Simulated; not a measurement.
# Quasiparticle gap of Ge7H2 (hydrogen-terminated (110) film, 7 layers), part 2 of 2

How far does one-shot GW move the PBEsol gap of Ge7H2 (hydrogen-terminated (110) film, 7 layers)?

PBEsol, then G0W0 on it, plane waves, PAW. Known limits of the many-body steps: finite bands, screening cutoff and k mesh; no spin-orbit coupling in G0W0.

So far. Step 2 (Bands along the symmetry lines): Over mesh and path the gap is 0.483 eV, from k = Γ to k = (0.000, 0.500, 0.000). The least direct gap found is 0.858 eV, at k = Γ. The program's warnings for this run: xc potential rough in thin density.

### Step 3. The quasiparticle correction

G0W0 replaces the xc potential by a self-energy built once from the orbitals of the start. Levels are corrected in the window of bands that the input names, at points of the mesh.

This step: G0W0 on PBEsol, plane waves, PAW; PAW set soft_1.

input.yaml reads:

```yaml
crystal:
  lattice:
    - [4.000810168, 0.0, 0.0]
    - [0.0, 5.658, 0.0]
    - [0.0, 0.0, 52.2]
  atoms:
    - { symbol: Ge, position: [0.0, 0.002935227, 0.3854004687] }
    - { symbol: Ge, position: [0.0, 0.7500073154, 0.423252716] }
    - { symbol: Ge, position: [0.5, 0.4999926846, 0.423252716] }
    - { symbol: Ge, position: [0.5, 0.247064773, 0.3854004687] }
    - { symbol: Ge, position: [0.0, -0.0002189843, 0.4615857768] }
    - { symbol: Ge, position: [0.0, 0.7502259622, 0.5] }
    - { symbol: Ge, position: [0.5, 0.4997740378, 0.5] }
    - { symbol: Ge, position: [0.5, 0.2502189843, 0.4615857768] }
    - { symbol: Ge, position: [0.0, -0.0002189843, 0.5384142232] }
    - { symbol: Ge, position: [0.0, 0.7500073154, 0.576747284] }
    - { symbol: Ge, position: [0.5, 0.4999926846, 0.576747284] }
    - { symbol: Ge, position: [0.5, 0.2502189843, 0.5384142232] }
    - { symbol: Ge, position: [0.0, 0.002935227, 0.6145995313] }
    - { symbol: Ge, position: [0.5, 0.247064773, 0.6145995313] }
    - { symbol: H, position: [0.0, 0.8436491525, 0.3611881682] }
    - { symbol: H, position: [0.5, 0.4063508475, 0.3611881682] }
    - { symbol: H, position: [0.0, 0.8436491525, 0.6388118318] }
    - { symbol: H, position: [0.5, 0.4063508475, 0.6388118318] }
  periodic: [true, true, false]
kpoints:
  mp_grid: { grid: [4, 4, 1] }
hamiltonian:
  xc: pbesol
  pseudopotentials: { kind: paw, paw: { folder: soft_1 }, xc_functional: pbe }
scf:
  occupations: { method: fixed }
  convergence: { dr2_threshold: 1.0e-10 }
gw:
  n_empty_bands: 1742
  ecut_chi: 75.0
  qp_bands: [v4, c4]
  qp_kpoints: band_edges
  screening: { model: contour_deformation }
```

On the command line:

```console
$ dft run input.yaml --threads 3 --pin off --max-ram 92160MiB --backend cuda --events-out ev --progress --plain --runs-dir out --devices 1 --max-vram 13GiB
```

Numbers of over 12 decimals in the logs are rounded to 6 here.

Log:

```text
GPUs: using 1 of 1 available (devices: 1).
[...]
GPU FFT provider: cuFFT
GPU libraries: cuBLAS 13.8.2, cuFFT 12.4.0, cuSOLVER 12.3.4
Crystal: 18 atoms, lattice volume = 1181.630 Å³
Basis set: ecut = 420 eV, 23197 PW (Γ)
Bands: 120, of which v1, the nominal top of the filled ones, is band 100 counted from 1 (99 counted from 0)
Symmetry: 8 space group operations
[...]
k-points: 9 of 16
[...]
GPU buffer pool allocated for 388800 grid points (all kernels)
[...]
SCF iter  13: F=-59610.196381 eV  HF=-59610.196381 eV  |F-HF|=1.51e-9  |Δ(HF+E_count)|=   1.16e-9  Δρ=3.21e-8  dr2=5.20e-11  ethr=1.00e-12  ⟨swp⟩=17.8  Hψ=5663  notcnv=0
SCF 1 converged in 13 iterations: F = -59610.196381 eV  dr2 = 5.20e-11
[...]
NSCF: frozen V_eff on 9 k-points
the band table was solved once the SCF had ended and its energy, with any forces and stress, was formed, with the checks that follow a solve (4767 applications of the Hamiltonian). They found nothing against the state; the energy, forces and stress were not computed again (output.eigenvalues in the input reference)
WARN: Davidson subspace factor capped 4 → 2 for the GPU's memory: at factor 4, with no wavefunction block in host memory, the run is sure to hold 13.29 GiB on a GPU, at whatever concurrent solve slot count, and, with a margin of one panel a slot, 15.84 GiB, which is more than the 13.00 GiB that it may hold on any of its GPUs (the usable memory of the largest, or a typed --max-vram where that is less), so that it would at best start without that margin; at factor 2, at a slot count that it can fall to, it is reckoned to need 11.75 GiB there, which leaves a margin of the GPU budget of 13.00 GiB. A shallower subspace restarts more often: [rest of the remark cut]
[...]
G₀W₀ screening: q 1/9
[... further progress lines ...]
SCF converged after 13 iterations
Free energy (F): -59610.196381 eV
[...]
Internal energy: -59610.196381 eV  (E = F + TS)
E sigma→0 (E₀):  -59610.196381 eV
Fermi energy:    -4.177675 eV
[...]
--- Band table (eV; the first three rows and the last of 9) ---
  k-point 0: bands = [... 96 lower, -4.9890, -4.6238, -4.4810, -4.1777, -3.3259, -3.3187, -3.0238, -2.7996, ... 16 higher]
  k-point 1: bands = [... 96 lower, -5.1768, -4.9858, -4.9840, -4.9539, -3.3029, -3.2688, -3.1810, -2.8160, ... 16 higher]
  k-point 2: bands = [... 96 lower, -5.6651, -5.6017, -5.5988, -5.5221, -3.7029, -3.5192, -3.0272, -2.7820, ... 16 higher]
  k-point 8: bands = [... 96 lower, -6.1072, -6.1072, -5.7455, -5.7455, -3.2759, -3.2759, -1.9930, -1.9930, ... 16 higher]
  ° read free of the cell's end (the report's vacuum.weakly_bound_levels)
--- G₀W₀: contour deformation, 7 samples at zero and on the imaginary axis and 1 off it, 16 q-points, 1742 empty bands' worth ---
  eigenvalues of the whole cell's RPA ε∞ on this k-mesh (on a slab, of 1 + 4πα/V) = 1.2668, 5.1100, 12.0513; static W/v taken at q = 0 is 0.282624
  gw.qp_kpoints: band_edges: 5 of 9 stored k-points solved, in 1 pass; an edge of the gap read off the rows below is read off those points alone
    valence top: of the k-points left out ik 3 came nearest to being solved in a further pass, in band 100 (counted from 1, as in the quasiparticle table): it holds the edge there only if its correction is more favourable than any solved in that band by at least 0.945 eV; those differ by 0.072 eV
    conduction bottom: of the k-points left out ik 3 came nearest to being solved in a further pass, in band 101 (counted from 1, as in the quasiparticle table): it holds the edge there only if its correction is more favourable than any solved in that band by at least 0.560 eV; those differ by 0.286 eV
    ik  band        ε_KS         Σx   Σc(E_QP)       V_xc       Z   E_QP_lin       E_QP  E_QP is
     0    97     -4.9890   -15.4538     1.1658   -13.9590  0.7255    -5.3235    -5.3181  root
     0    98     -4.6238   -14.6057     0.5940   -13.7958  0.7370    -4.8418    -4.8397  root
     0    99     -4.4810   -15.5479     0.9660   -14.2850  0.7311    -4.7824    -4.7777  root
     0   100     -4.1777   -15.5760     0.8494   -14.4545  0.7368    -4.4536    -4.4498  root
     0   101     -3.3259   -11.3868    -3.3743   -15.2175  0.7380    -2.8535    -2.8696  root
     0   102     -3.3187    -8.2245    -3.6482   -12.1278  0.7415    -3.0604    -3.0636  root
     0   103     -3.0238    -7.4624    -3.7744   -11.4765  0.7369    -2.7810    -2.7841  root
     0   104     -2.7996    -6.9812    -3.5947   -10.7237  0.7464    -2.6506    -2.6517  root
     1    97     -5.1768   -15.4295     1.2361   -13.8589  0.7244    -5.5177    -5.5113  root
     1    98     -4.9858   -15.3130     1.1169   -13.8835  0.7269    -5.3037    -5.2984  root
     1    99     -4.9840   -14.7437     0.7872   -13.7347  0.7337    -5.2079    -5.2057  root
     1   100     -4.9539   -15.1319     1.0559   -13.7804  0.7303    -5.2544    -5.2495  root
     1   101     -3.3029    -9.9907    -3.4707   -13.8583  0.7400    -2.8962    -2.9060  root
     1   102     -3.2688    -7.8402    -3.5862   -11.6400  0.7421    -3.0529    -3.0552  root
     1   103     -3.1810    -9.7098    -3.5061   -13.5775  0.7392    -2.8116    -2.8195  root
     1   104     -2.8160    -7.7336    -3.7685   -11.7733  0.7330    -2.5408    -2.5447  root
     2    97     -5.6651   -15.3785     1.4331   -13.5605  0.7159    -6.0597    -6.0500  root
     2    98     -5.6017   -14.9607     1.1242   -13.5496  0.7265    -5.8929    -5.8886  root
     2    99     -5.5988   -15.3087     1.3982   -13.5906  0.7227    -5.9242    -5.9187  root
     2   100     -5.5221   -15.4155     1.3855   -13.6854  0.7224    -5.8738    -5.8667  root
     2   101     -3.7029    -9.9405    -3.3664   -13.6820  0.7425    -3.3193    -3.3278  root
     2   102     -3.5192   -10.1829    -3.2930   -13.8026  0.7401    -3.1868    -3.1924  root
     2   103     -3.0272    -9.1448    -3.5189   -13.0606  0.7328    -2.6212    -2.6303  root
     2   104     -2.7820    -7.9547    -3.6418   -11.8053  0.7391    -2.5713    -2.5732  root
     6    97     -6.8322   -14.7732     1.7240   -12.6670  0.7066    -7.2237    -7.2145  root
     6    98     -6.8322   -14.7732     1.7240   -12.6670  0.7066    -7.2237    -7.2145  root
     6    99     -6.0557   -14.8526     1.3684   -13.1703  0.7212    -6.3751    -6.3697  root
     6   100     -6.0557   -14.8526     1.3684   -13.1703  0.7212    -6.3751    -6.3697  root
     6   101     -3.1692    -7.3777    -3.5667   -11.1147  0.7466    -2.9974    -2.9989  root
     6   102     -3.1692    -7.3777    -3.5667   -11.1147  0.7466    -2.9974    -2.9989  root
     6   103     -3.0736    -7.6046    -3.5726   -11.3449  0.7453    -2.9046    -2.9059  root
     6   104     -3.0736    -7.6046    -3.5726   -11.3449  0.7453    -2.9046    -2.9059  root
     8    97     -6.1072   -14.9108     1.3894   -13.2175  0.7206    -6.4162    -6.4111  root
     8    98     -6.1072   -14.9108     1.3894   -13.2175  0.7206    -6.4162    -6.4111  root
     8    99     -5.7455   -14.9594     1.2085   -13.4469  0.7263    -6.0546    -6.0495  root
     8   100     -5.7455   -14.9594     1.2085   -13.4469  0.7263    -6.0546    -6.0495  root
     8   101     -3.2759   -10.0173    -3.3553   -13.7085  0.7411    -2.9341    -2.9400  root
     8   102     -3.2759   -10.0173    -3.3553   -13.7085  0.7411    -2.9341    -2.9400  root
     8   103     -1.9930    -9.2065    -3.8788   -13.5000  0.7372    -1.5651    -1.5782  root
     8   104     -1.9930    -9.2065    -3.8788   -13.5000  0.7372    -1.5651    -1.5782  root
```

It took 4 min on 1 × NVIDIA H100 80GB HBM3 (shared by 6 runs) with 3 threads of AMD EPYC 7R13 (Zen 3), shared host; peak memory 12 GiB; 6 min of CPU time.

Numbers from this step:

* bands summed: 1842
* plane waves in the screening matrix: 1695
* q-points in the mesh: 16
* G0W0 gap over the corrected points: 1.122 eV
* k of the valence top: 0, 0, 0
* k of the conduction bottom: 0, -0.5, 0
* starting gap on the mesh: 0.4747 eV
* Z at the valence top: 0.7368
* Z at the conduction bottom: 0.7425
* least direct G0W0 gap over the corrected points: 1.386 eV

Over 5 of 9 irreducible mesh points the G0W0 gap is 1.122 eV, from k = Γ to k = (0.000, -0.500, 0.000). The PBEsol gap of this run on the mesh is 0.475 eV. The two states that bound the G0W0 gap lie that far apart at the start, so the correction of the gap is 1.122 − 0.475 = +0.647 eV. The start of this run differs from the step before in mesh (6×4×1 and 4×4×1). The program's warnings for this run: subspace factor gpu capped.

Labels follow the order of the start: v1 is the top filled band, c1 the lowest empty one; levels that stay degenerate share a row, the window can cut a multiplet, doubted levels are not marked in this list, bands outside the window were not corrected, and the list may be a part of the corrected levels. Levels before and after the correction, in eV, zero at the valence-band top of each column:

```tsv
	conduction bottom	valence top
Kohn-Sham	0.47	0.00
G0W0	1.12	0.00
```

```tsv
	level	occupation	energy (eV)
Kohn-Sham	Γ v3	2	-0.446
Kohn-Sham	Γ v2	2	-0.303
Kohn-Sham	Γ v1	2	0.000
Kohn-Sham	Γ c1	0	0.852
Kohn-Sham	Γ c2	0	0.859
Kohn-Sham	Γ c3	0	1.154
Kohn-Sham	(0 -0.5 0) v3	2	-1.424
Kohn-Sham	(0 -0.5 0) v2	2	-1.421
Kohn-Sham	(0 -0.5 0) v1	2	-1.344
Kohn-Sham	(0 -0.5 0) c1	0	0.475
Kohn-Sham	(0 -0.5 0) c2	0	0.658
Kohn-Sham	(0 -0.5 0) c3	0	1.150
G0W0	Γ v3	2	-0.390
G0W0	Γ v2	2	-0.328
G0W0	Γ v1	2	0.000
G0W0	Γ c1	0	1.580
G0W0	Γ c2	0	1.386
G0W0	Γ c3	0	1.666
G0W0	(0 -0.5 0) v3	2	-1.439
G0W0	(0 -0.5 0) v2	2	-1.469
G0W0	(0 -0.5 0) v1	2	-1.417
G0W0	(0 -0.5 0) c1	0	1.122
G0W0	(0 -0.5 0) c2	0	1.257
G0W0	(0 -0.5 0) c3	0	1.820
```

The parts of the quasiparticle energy for the two states that bound the G0W0 gap, in eV on the run's own scale (QP = start + Σx + Σc − Vxc, with Σc at the quasiparticle energy):

```tsv
edge	k	band	start	Σx	Σc	Vxc	Z	QP
valence top	Γ	100	−4.178	−15.576	0.849	−14.454	0.737	−4.450
conduction bottom	(0.000, -0.500, 0.000)	101	−3.703	−9.941	−3.366	−13.682	0.743	−3.328
```

### Step 4. Spin-orbit coupling in PBEsol

This run has two-component orbitals with spin-orbit coupling.

This step: DFT, PBEsol with spin-orbit coupling, plane waves, PAW; PAW set soft_1.

Changes to input.yaml since step 3:

```diff
@@ -26,14 +26,16 @@
 kpoints:
-  mp_grid: { grid: [4, 4, 1] }
+  mp_grid: { grid: [6, 4, 1] }
+  band_path:
+    path: [[0.0, 0.0, 0.0], [0.5, 0.0, 0.0], [0.5, 0.5, 0.0], [0.0, 0.5, 0.0]]
+    npoints: 1
 hamiltonian:
   xc: pbesol
-  pseudopotentials: { kind: paw, paw: { folder: soft_1 }, xc_functional: pbe }
+  pseudopotentials: { kind: paw_fr, paw: { folder: soft_1 }, xc_functional: pbe }
 scf:
-  occupations: { method: fixed }
-  convergence: { dr2_threshold: 1.0e-10 }
-gw:
-  n_empty_bands: 1742
-  ecut_chi: 75.0
-  qp_bands: [v4, c4]
-  qp_kpoints: band_edges
-  screening: { model: contour_deformation }
+  occupations: { method: fermi_dirac, width: 0.02 }
+  n_extra_bands: 20
+magnetization:
+  noncollinear: true
+  spin_orbit: true
+output:
+  eigenvalues: true
```

Log:

```text
[...]
GPUs: using 1 of 1 available (devices: 1).
[...]
non-collinear run that drives no moment, with spin-orbit: no starting moment large enough to seed its density (crystal.atoms[].spin), no starting occupations that ask for one, no magnetisation constraint and no magnetic field, so the semilocal B_xc is pinned to zero
GPU FFT provider: cuFFT
GPU libraries: cuBLAS 13.8.2, cuFFT 12.4.0, cuSOLVER 12.3.4
Crystal: 18 atoms, lattice volume = 1181.630 Å³
Basis set: ecut = 420 eV, 23197 PW (Γ)
Bands: 220, of which v1, the nominal top of the filled ones, is band 200 counted from 1 (199 counted from 0)
Symmetry: 8 space group operations + 8 with time reversal
[...]
k-points: 12 of 24
Projection manifold: j_resolved (fully-relativistic pseudo-atomic orbitals)
[...]
GPU buffer pool allocated for 388800 grid points (all kernels)
[...]
SCF iter   1: F=—  HF=-59613.104503 eV  |F-HF|=—  |Δ(HF+E_count)|=         —  Δρ=2.39e-2  dr2=5.57e0  dr2_m=0.00e0 (ungated)  ethr=2.82e-3  |M|=0.00e0 ∫|m|=0.00e0 μB  |m|>n=0.0e0 m-floor=0.0e0 τ_xc=0.0e0  β_m=0.30  ⟨swp⟩=1.2  Hψ=8647  notcnv=0
[...]
spin=Noncollinear: Resta preconditioning applied to the charge; magnetization (m_x, m_y, m_z) channels mix plain (no charge-response kernel on spin).
SCF iter   2: F=—  HF=-59612.353897 eV  |F-HF|=—  |Δ(HF+E_count)|=   7.51e-1  Δρ=1.63e-2  dr2=2.58e0  dr2_m=0.00e0 (ungated)  ethr=2.79e-3  |M|=0.00e0 ∫|m|=0.00e0 μB  |m|>n=0.0e0 m-floor=0.0e0 τ_xc=0.0e0  β_m=0.61  ⟨swp⟩=2.0  Hψ=1628  notcnv=0
[...]
SCF converged after 10 iterations
Magnetization: |M| = 0.0000 μB,  M = (+0.0000, +0.0000, +0.0000) μB
Absolute magnetization: 0.0000 μB (∫|m|)
  site 0: m = (+0.0000, +0.0000, +0.0000) μB, |m| = 0.0000 μB  (R = 0.64 Å)
  site 1: m = (+0.0000, +0.0000, +0.0000) μB, |m| = 0.0000 μB  (R = 1.01 Å)
  site 2: m = (+0.0000, +0.0000, +0.0000) μB, |m| = 0.0000 μB  (R = 1.01 Å)
  site 3: m = (+0.0000, +0.0000, +0.0000) μB, |m| = 0.0000 μB  (R = 0.64 Å)
  site 4: m = (+0.0000, +0.0000, +0.0000) μB, |m| = 0.0000 μB  (R = 1.01 Å)
  site 5: m = (+0.0000, +0.0000, +0.0000) μB, |m| = 0.0000 μB  (R = 1.01 Å)
  site 6: m = (+0.0000, +0.0000, +0.0000) μB, |m| = 0.0000 μB  (R = 1.01 Å)
  site 7: m = (+0.0000, +0.0000, +0.0000) μB, |m| = 0.0000 μB  (R = 1.01 Å)
[...]
site 14: m = (+0.0000, +0.0000, +0.0000) μB, |m| = 0.0000 μB  (R = 0.64 Å)
  site 15: m = (+0.0000, +0.0000, +0.0000) μB, |m| = 0.0000 μB  (R = 0.64 Å)
  site 16: m = (+0.0000, +0.0000, +0.0000) μB, |m| = 0.0000 μB  (R = 0.64 Å)
  site 17: m = (+0.0000, +0.0000, +0.0000) μB, |m| = 0.0000 μB  (R = 0.64 Å)
Free energy (F): -59611.768209 eV
[...]
Internal energy: -59611.768208 eV  (E = F + TS)
E sigma→0 (E₀):  -59611.768208 eV
Entropy (-TS):   -0.000000 eV (-0.000 meV/atom)
Fermi energy:    -3.946635 eV
[...]
--- Band table (eV; the first three rows and the last of 12) ---
  k-point 0: bands = [... 196 lower, -4.4978, -4.4978, -4.1784, -4.1784, -3.3383, -3.3383, -3.3317, -3.3317, ... 16 higher]
  k-point 1: bands = [... 196 lower, -4.9729, -4.9729, -4.9165, -4.9165, -3.3159, -3.3159, -3.2816, -3.2816, ... 16 higher]
  k-point 2: bands = [... 196 lower, -5.5775, -5.5775, -5.4908, -5.4908, -3.7149, -3.7149, -3.5319, -3.5319, ... 16 higher]
  k-point 11: bands = [... 196 lower, -5.7480, -5.7480, -5.7480, -5.7480, -3.2926, -3.2926, -3.2926, -3.2926, ... 16 higher]
```

It took 22 s on 1 × NVIDIA H100 80GB HBM3 (shared by 6 runs) with 3 threads; peak memory 1.8 GiB.

This step gave:

```yaml
gap: 0.4635 eV
valence_top_at: Γ
conduction_bottom_at: Y
least_direct_gap: 0.8401 eV
cell_height: 52.2 Å
thickness_between_outer_atoms: 14.49 Å
ionisation_potential_top_face: 4.178 eV
electron_affinity_top_face: 3.715 eV
```

Over mesh and listed points the gap is 0.464 eV, from k = Γ to k = (0.000, 0.500, 0.000). The least direct gap found is 0.840 eV, at k = Γ. PBEsol+SOC against PBEsol: 0.464 − 0.483 = −0.019 eV, with the same mesh, set of files (read in its fully relativistic form for the spin-orbit run) and cutoff, and both edges at the same k points. The spin-orbit run sees mesh and listed points alone, so its gap is an upper bound: the coupling can move an edge off these points, and the change over the zone, its sign included where it is small, is not known.

### Step 5. Side by side

Each gap is the least one over the points named; times are wall times on shared hosts, not benchmarks. A G0W0 time includes the run's own self-consistent start. Runs with listed points see these and the mesh alone, so an edge that moves elsewhere is missed. Rows marked * are further runs, not shown as steps, whose inputs differ from the G0W0 step on the same start in the columns given; solver thresholds can differ too. Symmetry makes (0.000, 0.500, 0.000) and (0.000, -0.500, 0.000) one point.

```tsv
level	mesh	files, cutoff	bands summed, screening	points	gap (eV)	valence top	conduction bottom	least direct gap (eV)	time
PBEsol	6×4×1	soft_1 PAW, 420 eV	-	mesh and path	0.483	Γ	(0.000, 0.500, 0.000)	0.858	15 s
PBEsol+SOC	6×4×1	soft_1 PAW, 420 eV	-	mesh and listed points	0.464	Γ	(0.000, 0.500, 0.000)	0.840	22 s
G0W0@PBEsol*	4×4×1	soft_1 PAW, 420 eV	804, 41 eV	5 of 9 irreducible mesh points	1.023	Γ	(0.000, -0.500, 0.000)	1.227	84 s
G0W0@PBEsol	4×4×1	soft_1 PAW, 420 eV	1842, 75 eV	5 of 9 irreducible mesh points	1.122	Γ	(0.000, -0.500, 0.000)	1.386	4 min
```

### Step 6. What came out

```yaml
pbesol_gap_over_mesh_and_path: 0.483 eV, from k = Γ to k = (0.000, 0.500, 0.000)
g0w0_pbesol_gap_over_5_of_9_irreducible_mesh_points: 1.122 eV, from k = Γ to k = (0.000, -0.500, 0.000)
pbesol_soc_gap_over_mesh_and_listed_points: 0.464 eV
gw_settings: 4×4×1 mesh, 1742 empty bands, screening to 75 eV, PAW set soft_1 files
known_limits: finite bands, screening cutoff and k mesh; no spin-orbit coupling in G0W0
```

What this shows: Over 5 of 9 irreducible mesh points the G0W0 gap is 1.122 eV, from k = Γ to k = (0.000, -0.500, 0.000). The PBEsol gap of this run on the mesh is 0.475 eV. The two states that bound the G0W0 gap lie that far apart at the start, so the correction of the gap is 1.122 − 0.475 = +0.647 eV. The valence state moves by −4.450 − (−4.178) = −0.272 eV and the conduction state by −3.328 − (−3.703) = +0.375 eV, on the run's own scale; with 804 bands the edge states move by +0.080 and +0.628 eV, so the split between the edges depends on the bands and cutoff. Both edges that PBEsol shows over mesh and path lie at k points where levels were corrected. Levels at other points were not corrected, so a lower G0W0 gap elsewhere in the zone is not ruled out. From 804 bands and 41 eV to 1842 bands and 75 eV the gap moves by 1.122 − 1.023 = +0.099 eV; bands and screening cutoff rise together, so their parts are not told apart. Two runs can't test a law of convergence, so the limit is not known. PBEsol+SOC against PBEsol: 0.464 − 0.483 = −0.019 eV, with the same mesh, set of files (read in its fully relativistic form for the spin-orbit run) and cutoff, and both edges at the same k points. The spin-orbit run sees mesh and listed points alone, so its gap is an upper bound: the coupling can move an edge off these points, and the change over the zone, its sign included where it is small, is not known. What spin-orbit coupling does to the G0W0 levels was not computed, so no sum with the G0W0 gap is formed. For the G0W0 step: the program's warnings for this run: subspace factor gpu capped. For the further run with 804 bands on the 4×4×1 mesh, the program warns: eigensolver not converged. The G0W0 runs are scalar-relativistic. No pair of G0W0 runs that differ in the mesh alone is shown (4×4×1 is a supercell whose nearest images lie 16 Å apart), so the error from the mesh is not known here. G0W0 is shown with one set of atomic data (soft_1 PAW), so the error from the files is not known here.

[Paths, hosts, dates, memory and timing lines, banners, echoed tables and standing remarks are left out of the program output.]

[Logs are printed without paths, hosts, clocks, repeated set-up lines and the standing remarks that a program may print on its own settings, such as how far it seeks lower states.]

[Runs of the session that timed out or met a known fault of the program may be left out.]

[Cells called generated may have been cut or substituted from an entry of the Crystallography Open Database or the Materials Project.]

[Hosts, paths, dates, database ids (printed as entryN), source tags and the programs' standing remarks are cut or masked in the printed files.]
